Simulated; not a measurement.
# What other settings do to the phonons of CaSe(001) slab, 2 layers

Which inputs matter for the phonons of CaSe(001) slab, 2 layers, and which break the run?

Main program and level: unnamed code; DFT PBEsol, scalar-relativistic, plane waves, PAW; PAW set soft_1.

### 1. The starting structure

The cell holds 4 atoms: 2 Ca and 2 Se. Its edges and angles: a = 4.065 Å, b = 4.065 Å, c = 29.720 Å, α = 90.0°, β = 90.0°, γ = 90.0°. Vacuum lies along c.

### 2. Modes at Γ

The cell comes from relaxations at this level that are not shown. The zone centre comes first: it holds the modes that light can see, as far as symmetry allows. The response to a homogeneous field gives the Born charges and the dielectric tensor.

File input.yaml:

```yaml
crystal:
  lattice:
    - [2.8746987859, 2.8746987859, 0.0]
    - [-2.8746987859, 2.8746987859, 0.0]
    - [0.0, 0.0, 29.72001088]
  atoms:
    - { symbol: Ca, position: [0.0, 0.0, 0.222833663] }
    - { symbol: Ca, position: [0.5, 0.5, 0.3141782535] }
    - { symbol: Se, position: [0.5, 0.5, 0.2162261319] }
    - { symbol: Se, position: [0.0, 0.0, 0.3207857846] }
  periodic: [true, true, false]
kpoints:
  mp_grid: { grid: [8, 8, 1] }
hamiltonian:
  xc: pbesol
  pseudopotentials: { kind: paw, paw: { folder: soft_1 }, xc_functional: pbe }
scf:
  occupations: { method: fixed }
output:
  eigenvalues: true
phonons:
  method: dfpt
  dielectric: true
```

On the command line:

```
$ dft run input.yaml --threads 4 --pin off --max-ram 16384MiB --backend cpu --events-out ev --progress --plain --runs-dir out
```

Numbers of over 12 decimals in the logs are rounded to 6 here.

Output:

```text
Warning: phonons.dielectric: true without phonons.rigid_motions: the static dielectric tensor ε⁰ will be withheld (ε∞, Z* and the rows of modes are given); for a crystal or a slab, whose only rigid motions are the translations, set phonons.rigid_motions: translations
Warning: crystal.symmetry: narrowed to the stabiliser of the run's FFT grids — unitary ops 16 → 8. A phonons.method: dfpt run fills in the rows of the dynamical matrix that it does not solve by its symmetry operations, which is exact only for operations that map its FFT grids onto themselves: filled in by any other, the frequencies could depend on the order in which like atoms are typed, or, by more than the grids' own error, on where the crystal sits among the grids' points. Excluded: 8 operations. The run can therefore solve more perturbations, solve them on more k-points, or both, and cost more. [rest of the remark cut]
Engine: dft, aarch64-unknown-linux-gnu
Pseudopotentials: kind: paw
Pseudopotential: Ca, paw, valence charge 10, recommended cutoff 420 eV (normal), soft_1/Ca.paw
Pseudopotential: Se, paw, valence charge 16, recommended cutoff 420 eV (normal), soft_1/Se.paw
Functional definition: PBEsol
  exchange = pbesol_x
  correlation = pbesol_c
Crystal: 4 atoms, lattice volume = 491.206 Å³
Basis set: ecut = 420 eV, 9635 PW (Γ), exchange–correlation on 60×60×400 points (8 copies of the dense FFT grid, shifted against one another)
Bands: 32, of which v1, the nominal top of the filled ones, is band 26 counted from 1 (25 counted from 0)
Symmetry: 16 space group operations
k-points: 21 of 64 (irreducible under 2 space group operations, time reversal used)
Non-local potential: Ca, projectors of the file, l = 0: 3, l = 1: 2, l = 2: 2
Non-local potential: Se, projectors of the file, l = 0: 2, l = 1: 2, l = 2: 3, l = 3: 1
PAW form: soft (Blöchl's): semilocal exchange-correlation on the pseudo side does not see the compensation charge
PAW frozen core: Ca, regenerated for the run's functional, and the local potential with it (the file was generated under x = pbe(κ = 0.804, μ = 0.219515), c = pbe(β = 0.066725))
PAW frozen core: Se, regenerated for the run's functional, and the local potential with it (the file was generated under x = pbe(κ = 0.804, μ = 0.219515), c = pbe(β = 0.066725))
PAW one-centre angular grid: Ca, 110 points (default); XC on 64 Gauss nodes
PAW one-centre angular grid: Se, 590 points (default); XC on 64 Gauss nodes
Initial density: superposition of atomic densities (neutral atoms: chi_scale 0, normalization atom)
Initial wavefunctions: pseudopotential atomic-orbital guess
Functional: x = pbesol(κ = 0.804, μ = 0.123457), c = pbesol(β = 0.046)
SCF iter   1: F=—  HF=-14444.155320 eV  |F-HF|=—  |Δ(HF+E_count)|=         —  Δρ=1.37e-2  dr2=3.05e0  ethr=3.10e-3  ⟨swp⟩=10.2  Hψ=3841  notcnv=0  defer=89
preconditioner: auto → Resta (q_TF=auto, 1.876 Å⁻¹)  ε∞=1.5  [insulator: Δε(μ)=3.077 eV  Ē_g=9.391 eV  n_scr=60 (ndim 8)  ℏωp=6.7 eV  f_vac=0.730  ε∞_Penn≈1.5  vacuum switching on, ρ_ref=6.4e-3 e/Å³]
SCF iter   2: F=—  HF=-14443.245023 eV  |F-HF|=—  |Δ(HF+E_count)|=   9.10e-1  Δρ=5.88e-3  dr2=2.69e-1  ethr=3.10e-3  ⟨swp⟩=5.2  Hψ=1428  notcnv=0  defer=80
SCF iter   3: F=—  HF=-14443.217037 eV  |F-HF|=—  |Δ(HF+E_count)|=   2.80e-2  Δρ=2.48e-3  dr2=4.85e-2  ethr=5.17e-4  ⟨swp⟩=3.7  Hψ=1212  notcnv=0  defer=84
SCF iter   4: F=—  HF=-14443.233124 eV  |F-HF|=—  |Δ(HF+E_count)|=   1.61e-2  Δρ=6.84e-4  dr2=6.10e-3  ethr=9.33e-5  ⟨swp⟩=5.1  Hψ=1437  notcnv=0  defer=84
SCF iter   5: F=—  HF=-14443.233177 eV  |F-HF|=—  |Δ(HF+E_count)|=   5.28e-5  Δρ=2.99e-4  dr2=4.86e-4  ethr=1.17e-5  ⟨swp⟩=4.4  Hψ=1444  notcnv=0  defer=84
SCF iter   6: F=—  HF=-14443.233583 eV  |F-HF|=—  |Δ(HF+E_count)|=   4.07e-4  Δρ=6.65e-5  dr2=2.03e-5  ethr=9.34e-7  ⟨swp⟩=3.0  Hψ=1167  notcnv=0  defer=84
SCF iter   7: F=—  HF=-14443.233597 eV  |F-HF|=—  |Δ(HF+E_count)|=   1.34e-5  Δρ=1.93e-5  dr2=1.93e-6  ethr=3.91e-8  ⟨swp⟩=3.6  Hψ=1468  notcnv=0  defer=82
SCF iter   8: F=—  HF=-14443.233636 eV  |F-HF|=—  |Δ(HF+E_count)|=   3.92e-5  Δρ=4.89e-6  dr2=1.09e-7  ethr=3.71e-9  ⟨swp⟩=3.1  Hψ=1435  notcnv=0  defer=82
SCF iter   9: F=—  HF=-14443.233636 eV  |F-HF|=—  |Δ(HF+E_count)|=   1.83e-7  Δρ=8.30e-7  dr2=3.07e-9  ethr=2.10e-10  ⟨swp⟩=3.0  Hψ=1295  notcnv=0  defer=82
SCF iter  10: F=—  HF=-14443.233636 eV  |F-HF|=—  |Δ(HF+E_count)|=   2.78e-9  Δρ=1.98e-7  dr2=1.49e-10  ethr=5.90e-12  ⟨swp⟩=3.0  Hψ=1360  notcnv=0  defer=82
SCF iter  11: F=-14443.233636 eV  HF=-14443.233636 eV  |F-HF|=3.82e-11  |Δ(HF+E_count)|=   1.15e-9  Δρ=4.72e-8  dr2=1.16e-11  ethr=1.00e-12  ⟨swp⟩=35.7  Hψ=7707  notcnv=0
SCF 1 converged in 11 iterations: F = -14443.233636 eV  dr2 = 1.16e-11
  greatest PAW one-centre occupation: 1.000 electrons in one spin orbital (limit 2), on the Se atom at site 3 (counted from 0), in its partial waves of l = 2
DFPT response loops at Γ: preconditioner auto → none (the input reference at scf.mixing.eps_inf says where Resta's filter doesn't serve); β = 0.50; Broyden in place of MSR1
── the response to a field inside a basis, on 10×10×1 k-points: an SCF that follows is theirs, and a resumed run solves both again ──
Bands: 27, of which v1, the nominal top of the filled ones, is band 26 counted from 1 (25 counted from 0)
k-points: 15 of 100 (irreducible under 8 space group operations)
Initial density: handed on by an earlier stage of this run
Initial wavefunctions: pseudopotential atomic-orbital guess (no wavefunctions were taken with the density)
Eigensolver: Dense (15 Hₖ)
SCF iter   1: F=—  HF=-14443.219541 eV  |F-HF|=—  |Δ(HF+E_count)|=         —  Δρ=5.86e-5  dr2=3.28e-6  ethr=1.00e-1
preconditioner: auto → Resta (q_TF=auto, 1.876 Å⁻¹)  ε∞=1.9  [insulator: Δε(μ)=2.469 eV  Ē_g=7.110 eV  n_scr=60 (ndim 8)  ℏωp=6.7 eV  f_vac=0.759  ε∞_Penn≈1.9  vacuum switching on, ρ_ref=3.7e-3 e/Å³]
SCF iter   2: F=—  HF=-14443.219547 eV  |F-HF|=—  |Δ(HF+E_count)|=   6.56e-6  Δρ=3.07e-5  dr2=9.53e-7  ethr=6.31e-9
SCF iter   3: F=-14443.219550 eV  HF=-14443.219550 eV  |F-HF|=3.66e-8  |Δ(HF+E_count)|=   2.56e-6  Δρ=3.81e-6  dr2=7.25e-8  ethr=1.83e-9
SCF 1 converged in 3 iterations: F = -14443.219550 eV  dr2 = 7.25e-8
DFPT response loops at Γ: mixed as the last ones told, above
SCF converged after 11 iterations
Free energy (F): -14443.233636 eV
Harris-Foulkes:  -14443.233636 eV  (|F-HF|=3.82e-11)
Internal energy: -14443.233636 eV  (E = F + TS)
E sigma→0 (E₀):  -14443.233636 eV
Fermi energy:    -4.905890 eV
--- Per-component energies (eV) ---
  E_band       = -1632.967168
  E_kinetic    = 733.017196
  E_local      = -90499.682105  (includes V_loc(G=0)·N_el)
  E_nonlocal   = -524.272859
  E_hartree    = 44840.367459
  E_xc         = -424.468621
  E_vxc        = -499.431456  (∫ρ·V_xc dr)
  E_paw        = -5859.910282  (= ΣΔE_a)
  E_vpaw       = -523.331769  (= ΣTr[D̂ρ^β])
  E_aug_tail   = -0.000764  (compensation charges beyond the density's cutoff)
  E_ewald      = 37289.461848
  E_core_change = 2.254493  (= ΣΔE_core)
  E_smearing   = -0.000000  (= −TS)
  E_closure    = 0.000000  (closes the sum)
  Σ components = -14443.233636   (vs F -14443.233636, Δ=0.00e0)
--- Band table (eV; the first three rows and the last of 21) ---
  k-point 0: bands = [... 22 lower, -5.2395, -5.2395, -4.9059, -4.9059, -2.6713, -1.8123 (-1.8123°), -1.6733 (-1.6733°), -0.6837, ... 2 higher]
  k-point 1: bands = [... 22 lower, -5.5367, -5.4210, -5.3558, -5.0710, -2.2448, -1.6285 (-1.6285°), -1.2908 (-1.2908°), -0.8113 (-0.8115°), ... 2 higher]
  k-point 2: bands = [... 22 lower, -6.0874, -5.6529, -5.6025, -5.4155, -1.5103, -1.2292 (-1.2292°), -0.8258 (-0.8258°), -0.6603 (-0.6603°), ... 2 higher]
  k-point 20: bands = [... 22 lower, -6.2630, -6.2630, -5.5713, -5.5713, -2.1834, -2.1834, 0.4169, 0.4169, ... 2 higher]
  ° read free of the cell's end (the report's vacuum.weakly_bound_levels)
--- Phonons (Γ-DFPT): 8 representative perturbations + reference, on 21 of 64 k-points (Σ response iterations 39) ---
  ASR residual: 9.877e-5 → 0.000e0 eV/Å²; symmetrization residual: 9.166e-6 eV/Å²
  The last average, over the group as it would stand without the narrowing to the FFT grids, took up to 4.545e-6 eV/Å² of the zone centre's force constants
  ASR residual per site (eV/Å²): 9.16e-5 8.95e-5 9.88e-5 9.53e-5
  Γ frequencies (cm⁻¹): 0.00 0.00 0.00 71.31 71.31 110.49 169.23 201.26 201.26 205.16 205.16 209.15
  ε∞ (high-frequency dielectric tensor):
        2.041034    -0.000000    -0.000000
       -0.000000     2.041034     0.000000
       -0.000000     0.000000     1.181367
  α∞ (the layer's polarisability for a field applied outside it; Å, Gaussian; ε∞ is over the cell's 29.720 Å):
        2.462091    -0.000000    -0.000000
       -0.000000     2.462091     0.000000
       -0.000000     0.000000     0.428941
  ε⁰ (static dielectric tensor): not given — the deck does not say what the cell's rigid motions are, and on a molecule in a box or a wire the rigid rotations would enter the sum over the modes at Γ. For a crystal or a slab, whose only rigid motions are the translations, set phonons.rigid_motions: translations.
  Born effective charges Z* (e; rows j = field, columns β = displacement):
    site 0:
         2.52527    0.00000    0.00000
        -0.00000    2.52527   -0.00000
         0.00000   -0.00000    0.38043
    site 1:
         2.52527   -0.00000   -0.00000
        -0.00000    2.52527    0.00000
        -0.00000    0.00000    0.38043
    site 2:
        -2.52527    0.00000   -0.00000
         0.00000   -2.52527    0.00000
        -0.00000   -0.00000   -0.38043
    site 3:
        -2.52527    0.00000    0.00000
         0.00000   -2.52527   -0.00000
         0.00000    0.00000   -0.38043
  Z* charge neutrality: 2.952e-3 e pre-enforcement
  solved inside a basis spanned on kpoints, on 10×10×1 k-points, its susceptibility summed on 12×12×1: ε∞ is read to err by 5.4e-3, Z* by 1.9e-2 e (field_mesh: kpoints solves on kpoints); Z* is corrected for what the basis lacks
  optical modes at Γ without the LO–TO term, one row a degenerate level:
      ω (cm⁻¹)  modes    IR ((D/Å)²/amu)
         71.31      2             0.0000
        110.49      1             0.0000
        169.23      1             0.0000
        201.26      2            22.1356
        205.16      2             0.0000
        209.15      1             0.2512
```

Run time: 2.3 min. Hardware: 4 threads of Arm Neoverse V2, shared host; peak memory 2.1 GiB.

The column dr2 measures how far the density is from self-consistency, as an energy; F and HF (Harris–Foulkes) agree once it is small.

Numbers from this step:

- gap on the k-mesh: 2.235 eV
- sum-rule residual before enforcement: 9.88e-5 eV/Å²
- miss of the charge sum rule: 0.002952 e
- estimated error of the dielectric tensor: 0.005448
- estimated error of the Born charges: 0.01858 e
- point group: 4/mmm
- area per atom: 4.132 Å²
- highest optical mode at the zone centre (no LO-TO term): 209.2 cm⁻¹
- lowest optical zone-centre mode: 71.31 cm⁻¹
- largest Born charge (third of the trace): 1.810 e

Without the LO-TO term. Patterns of degenerate modes are one choice out of their space. Modes at Γ, with each element's share of the kinetic energy:

| mode | frequency (cm⁻¹) | symmetry | Ca % | Se % |
| --- | --- | --- | --- | --- |
| 1 | 0.0 | acoustic | 34 | 66 |
| 2 | 0.0 | acoustic | 34 | 66 |
| 3 | 0.0 | acoustic | 34 | 66 |
| 4 | 71.3 | Eg | 29 | 71 |
| 5 | 71.3 | Eg | 29 | 71 |
| 6 | 110.5 | A1g | 4 | 96 |
| 7 | 169.2 | A1g | 96 | 4 |
| 8 | 201.3 | Eu | 66 | 34 |
| 9 | 201.3 | Eu | 66 | 34 |
| 10 | 205.2 | Eg | 71 | 29 |
| 11 | 205.2 | Eg | 71 | 29 |
| 12 | 209.2 | A2u | 66 | 34 |

Displacements in mode 5 (71.3 cm⁻¹), the largest set to 1:
```
Ca1  0.89  0.00  0.00
Ca2 -0.89  0.00  0.00
Se3  1.00  0.00  0.00
Se4 -1.00  0.00  0.00
```

Displacements in mode 12 (209.2 cm⁻¹), the largest set to 1:
```
Ca1  0.00  0.00  1.00
Ca2  0.00  0.00  1.00
Se3  0.00  0.00 -0.51
Se4  0.00  0.00 -0.51
```

Before it was imposed, the acoustic sum rule was missed by 9.9e-5 eV/Å² and the charge sum rule by 0.0030 e. Small misses are needed for a sound result but don't prove that mesh and cutoff are converged. The lowest optical mode is real, 71.3 cm⁻¹.

### 3. Phonons on a q mesh

Stability and thermal properties need the whole zone. Linear response on a 4×4×1 q mesh gives force constants as far as a supercell of that size would, and the tensors from the zone-centre run are typed in so that the long-range dipole term is interpolated apart.

input.yaml, the sections that differ from step 2:

```yaml
phonons:
  method: dfpt
  qmesh: [4, 4, 1]
  temperatures: { t_max: 1000, t_step: 50 }
  qpath:
    path: [[0.0, 0.0, 0.0], [0.0, 0.5, 0.0], [0.5, 0.5, 0.0], [0.0, 0.0, 0.0]]
    npoints: 10
  isolated: true
  non_analytic_term:
    high_frequency_dielectric_tensor: [[2.041, 0.0, 0.0], [0.0, 2.041, 0.0], [0.0, 0.0, 1.1814]]
    born_effective_charges:
      - { species: Ca, tensor: [[2.5253, 0.0, 0.0], [0.0, 2.5253, 0.0], [0.0, 0.0, 0.3804]] }
      - { species: Ca, tensor: [[2.5253, 0.0, 0.0], [0.0, 2.5253, 0.0], [0.0, 0.0, 0.3804]] }
      - { species: Se, tensor: [[-2.5253, 0.0, 0.0], [0.0, -2.5253, 0.0], [0.0, 0.0, -0.3804]] }
      - { species: Se, tensor: [[-2.5253, 0.0, 0.0], [0.0, -2.5253, 0.0], [0.0, 0.0, -0.3804]] }
    source: "zone-centre run at this cell"
# crystal, kpoints, hamiltonian, scf, output: as in step 2
```

Output:

```text
Warning: phonons: the dynamical matrix that this run interpolates holds no multipole term above the dipole-dipole one, and a site of this crystal is no centre of inversion, so its interpolated transverse optical and acoustic branches and sound speeds can stay off near Gamma, and the density of states and the thermodynamics with them. What a run solves at a wave vector of phonons.qpoints, Gamma apart, where the deck admits one, is free of this, and under fd what a larger phonons.supercell samples
[...]
Crystal: 4 atoms, lattice volume = 491.206 Å³
Basis set: ecut = 420 eV, 9635 PW (Γ), exchange–correlation on 60×60×400 points (8 copies of the dense FFT grid, shifted against one another)
Bands: 32, of which v1, the nominal top of the filled ones, is band 26 counted from 1 (25 counted from 0)
Symmetry: 16 space group operations
k-points: 15 of 64 (irreducible under 8 space group operations)
[...]
SCF iter   1: F=—  HF=-14444.155307 eV  |F-HF|=—  |Δ(HF+E_count)|=         —  Δρ=1.37e-2  dr2=3.05e0  ethr=3.10e-3  ⟨swp⟩=10.3  Hψ=2694  notcnv=0  defer=62
[...]
SCF iter  12: F=-14443.233636 eV  HF=-14443.233636 eV  |F-HF|=1.82e-11  |Δ(HF+E_count)|=  1.09e-11  Δρ=1.38e-8  dr2=2.75e-12  ethr=1.00e-12  ⟨swp⟩=36.0  Hψ=5201  notcnv=0
SCF 1 converged in 12 iterations: F = -14443.233636 eV  dr2 = 2.75e-12
[...]
NSCF: frozen V_eff on 15 k-points
[...]
DFPT response loops at q = (0, 0, 0) (fractional): preconditioner auto → none (the input reference at scf.mixing.eps_inf says where Resta's filter doesn't serve); β = 0.50; Broyden in place of MSR1
[...]
SCF converged after 12 iterations
Free energy (F): -14443.233636 eV
[...]
Internal energy: -14443.233636 eV  (E = F + TS)
E sigma→0 (E₀):  -14443.233636 eV
Fermi energy:    -4.905885 eV
[...]
--- Band table (eV; the first three rows and the last of 15) ---
  k-point 0: bands = [... 22 lower, -5.2395, -5.2395, -4.9059, -4.9059, -2.6713, -1.8123 (-1.8123°), -1.6733 (-1.6732°), -0.6837, ... 2 higher]
  k-point 1: bands = [... 22 lower, -5.5367, -5.4209, -5.3558, -5.0710, -2.2448, -1.6285 (-1.6285°), -1.2908 (-1.2908°), -0.8113 (-0.8115°), ... 2 higher]
  k-point 2: bands = [... 22 lower, -6.0874, -5.6529, -5.6025, -5.4155, -1.5103, -1.2292 (-1.2292°), -0.8258 (-0.8258°), -0.6603 (-0.6603°), ... 2 higher]
  k-point 14: bands = [... 22 lower, -6.2630, -6.2630, -5.5713, -5.5713, -2.1834, -2.1834, 0.4169, 0.4169, ... 2 higher]
  ° read free of the cell's end (the report's vacuum.weakly_bound_levels)
--- Phonons (Γ-DFPT): 8 representative perturbations + reference (Σ response iterations 42) ---
  ASR residual: 2.763e-5 → 0.000e0 eV/Å²; symmetrization residual: 1.614e-5 eV/Å²
[...]
ASR residual per site (eV/Å²): 1.72e-5 2.76e-5 1.51e-5 2.58e-5
[...]
--- Phonons (arbitrary-q DFPT): 6 irreducible q on the 4×4×1 mesh ---
  q = [0.0000, 0.0000, 0.0000] (star 1, of the zone-centre solve; hermiticity 7.51e-6, symmetrization 5.33e-12, taken by the last average 1.22e-6): -0.00 0.00 0.00 71.31 71.31 110.49 169.23 201.26 201.26 205.16 205.16 209.15
  q = [0.0000, 0.2500, 0.0000] (star 4, 8 solved perturbations in 416 linear systems a pass and spin channel, the states on 64 of 64 k-point pairs; hermiticity 2.26e-6, symmetrization 4.74e-9, taken by the last average 1.05e-6): 34.78 75.75 95.77 99.80 108.09 125.85 163.97 166.14 190.71 191.56 244.35 267.78
[...]
q = [0.2500, 0.2500, 0.0000] (star 4, 12 solved perturbations on 36 of 64 k-point pairs; hermiticity 1.68e-6, symmetrization 3.02e-9, taken by the last average 7.78e-7): 45.04 71.20 91.82 103.55 145.23 146.53 155.88 158.86 207.01 212.11 218.87 228.39
[...]
sum rule: each row above includes the acoustic sum rule's correction from the zone centre's row sums; it moved no ω² by more than (0.43 cm⁻¹)²
  mesh force constants: q→R imaginary residual 1.59e-18; ASR residual 2.763e-5 → 0.000e0 eV/Å²; symmetrization residual 3.553e-15 eV/Å²
  interpolated dispersion: 31 rows × 12 modes
  density of states and harmonic sums: on the 16×16×1 q-mesh, interpolated from the force constants of a 4×4×1 supercell (with the dipole–dipole term of supplied tensors)
  largest difference from the sums on the solved wave vectors: F 5.57e-2 eV, S 7.09e-5 and C_V 1.51e-5 eV/K
  zero-point energy: 0.110469 eV/cell   skipped modes (ω ≤ 0): 3   left out of the sums: 9.77e-4 of the cell's modes: C_V's classical limit lies that fraction below 3 k_B per atom; for a crystal, a wire or a layer, F and S can be off by more, and a phonons.interpolated_qmesh denser along its periods is the remedy for the sampling
```

Wall time 14 min (4 threads); peak memory 2.8 GiB; 55 min of CPU time.

This step gave:

```
sum-rule residual before enforcement                    : 2.76e-5 eV/Å²
lowest frequency on the path                            : 0 cm⁻¹
highest frequency on the path or at a solved wavevector : 268.7 cm⁻¹
mean frequency                                          : 148.3 cm⁻¹
lowest mode on the q mesh (acoustic modes at Γ apart)   : 34.78 cm⁻¹
zero-point energy per atom                              : 27.62 meV
heat capacity at 300 K                                  : 23.74 J/(mol atoms K)
vibrational entropy at 300 K                            : 36.74 J/(mol atoms K)
```

Frequencies (cm⁻¹) solved at each irreducible wavevector; negative means imaginary. Frequencies by wavevector, by row:

| q in reciprocal lattice units | star | mode 1 | mode 2 | mode 3 | mode 4 | mode 10 | mode 11 | mode 12 |
| --- | --- | --- | --- | --- | --- | --- | --- | --- |
| 0 0 0 | 1 | 0 | 0 | 0 | 71.3 | 205.2 | 205.2 | 209.2 |
| 0 0.25 0 | 4 | 34.8 | 75.8 | 95.8 | 99.8 | 191.6 | 244.3 | 267.8 |
| 0 -0.5 0 | 2 | 74.2 | 74.2 | 127.9 | 127.9 | 168.8 | 256.2 | 256.2 |
| 0.25 0.25 0 | 4 | 45 | 71.2 | 91.8 | 103.5 | 212.1 | 218.9 | 228.4 |
| 0.25 -0.5 0 | 4 | 69.4 | 69.4 | 115.8 | 115.8 | 199.6 | 226.7 | 226.7 |
| -0.5 -0.5 0 | 1 | 65.5 | 65.5 | 94 | 94 | 211 | 217 | 217 |

Symmetry leaves 6 wavevectors to solve. The lowest mode among them, the acoustic zeros apart, lies at q = (0, 0.25, 0) and is real, 34.8 cm⁻¹.

[end of part 1 of 2]

[Logs are printed without paths, hosts, clocks, repeated set-up lines and the standing remarks that a program may print on its own settings, such as how far it seeks lower states.]

[Hosts, paths, dates, database ids (printed as entryN), source tags and the programs' standing remarks are cut or masked in the printed files.]
